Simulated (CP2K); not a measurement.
Two runs for the C K edge of pyrazole. Run A: CP2K XAS_TDP, all-electron GAPW, PBEh(45%), aug-cc-pVDZ, TDA, no relativity. Run B differs in one setting.

First lines with a strength over 0.0015. A:

| atom | energy (eV) | states | strength, one atom |
| --- | --- | --- | --- |
| C1 (bonded to 2 C and H) | 282.32 | 1 | 0.0469 |
|  | 283.86 | 1 | 0.0060 |
|  | 284.04 | 1 | 0.0082 |
|  | 284.75 | 1 | 0.0022 |
|  | 285.54 | 1 | 0.0028 |
| C2 (bonded to C, N and H) | 282.33 | 1 | 0.0526 |
|  | 284.79 | 1 | 0.0079 |
|  | 284.83 | 1 | 0.0055 |
|  | 285.38 | 1 | 0.0032 |
|  | 286.32 | 1 | 0.0025 |
| C5 (bonded to C, N and H) | 282.52 | 1 | 0.0544 |
|  | 284.89 | 1 | 0.0120 |
|  | 285.90 | 1 | 0.0019 |
|  | 286.21 | 1 | 0.0017 |
|  | 286.26 | 1 | 0.0016 |

B:

| atom | energy (eV) | states | strength, one atom |
| --- | --- | --- | --- |
| C1 (bonded to 2 C and H) | 288.20 | 1 | 0.0460 |
|  | 289.74 | 1 | 0.0059 |
|  | 289.91 | 1 | 0.0080 |
|  | 290.62 | 1 | 0.0021 |
|  | 291.41 | 1 | 0.0027 |
| C2 (bonded to C, N and H) | 288.21 | 1 | 0.0515 |
|  | 290.68 | 1 | 0.0078 |
|  | 290.71 | 1 | 0.0054 |
|  | 291.27 | 1 | 0.0031 |
|  | 292.20 | 1 | 0.0025 |
| C5 (bonded to C, N and H) | 288.30 | 1 | 0.0533 |
|  | 290.66 | 1 | 0.0117 |
|  | 291.68 | 1 | 0.0018 |
|  | 291.99 | 1 | 0.0017 |
|  | 292.03 | 1 | 0.0016 |

Which was it: GW2X switched on, the basis, the functional, scalar relativity switched on?

GW2X switched on. GW2X shifts an atom's lines together and keeps their spacings. Against PBEh(45%) in aug-cc-pVDZ, the leading lines move by +5.88 eV (C1, to 288.20), +5.88 eV (C2, to 288.21) and +5.78 eV (C5, to 288.30).

Run times and hardware (CP2K, core-level spectrum, PBEh(45%), all-electron, C3H4N2, 9 atoms, basis aug-cc-pVDZ): 2 runs, 16 to 39 s each, on 4 threads of Arm Neoverse V2, shared host.

[Hosts, paths, dates, database ids (printed as entryN), source tags and the programs' standing remarks are cut or masked in the printed files.]
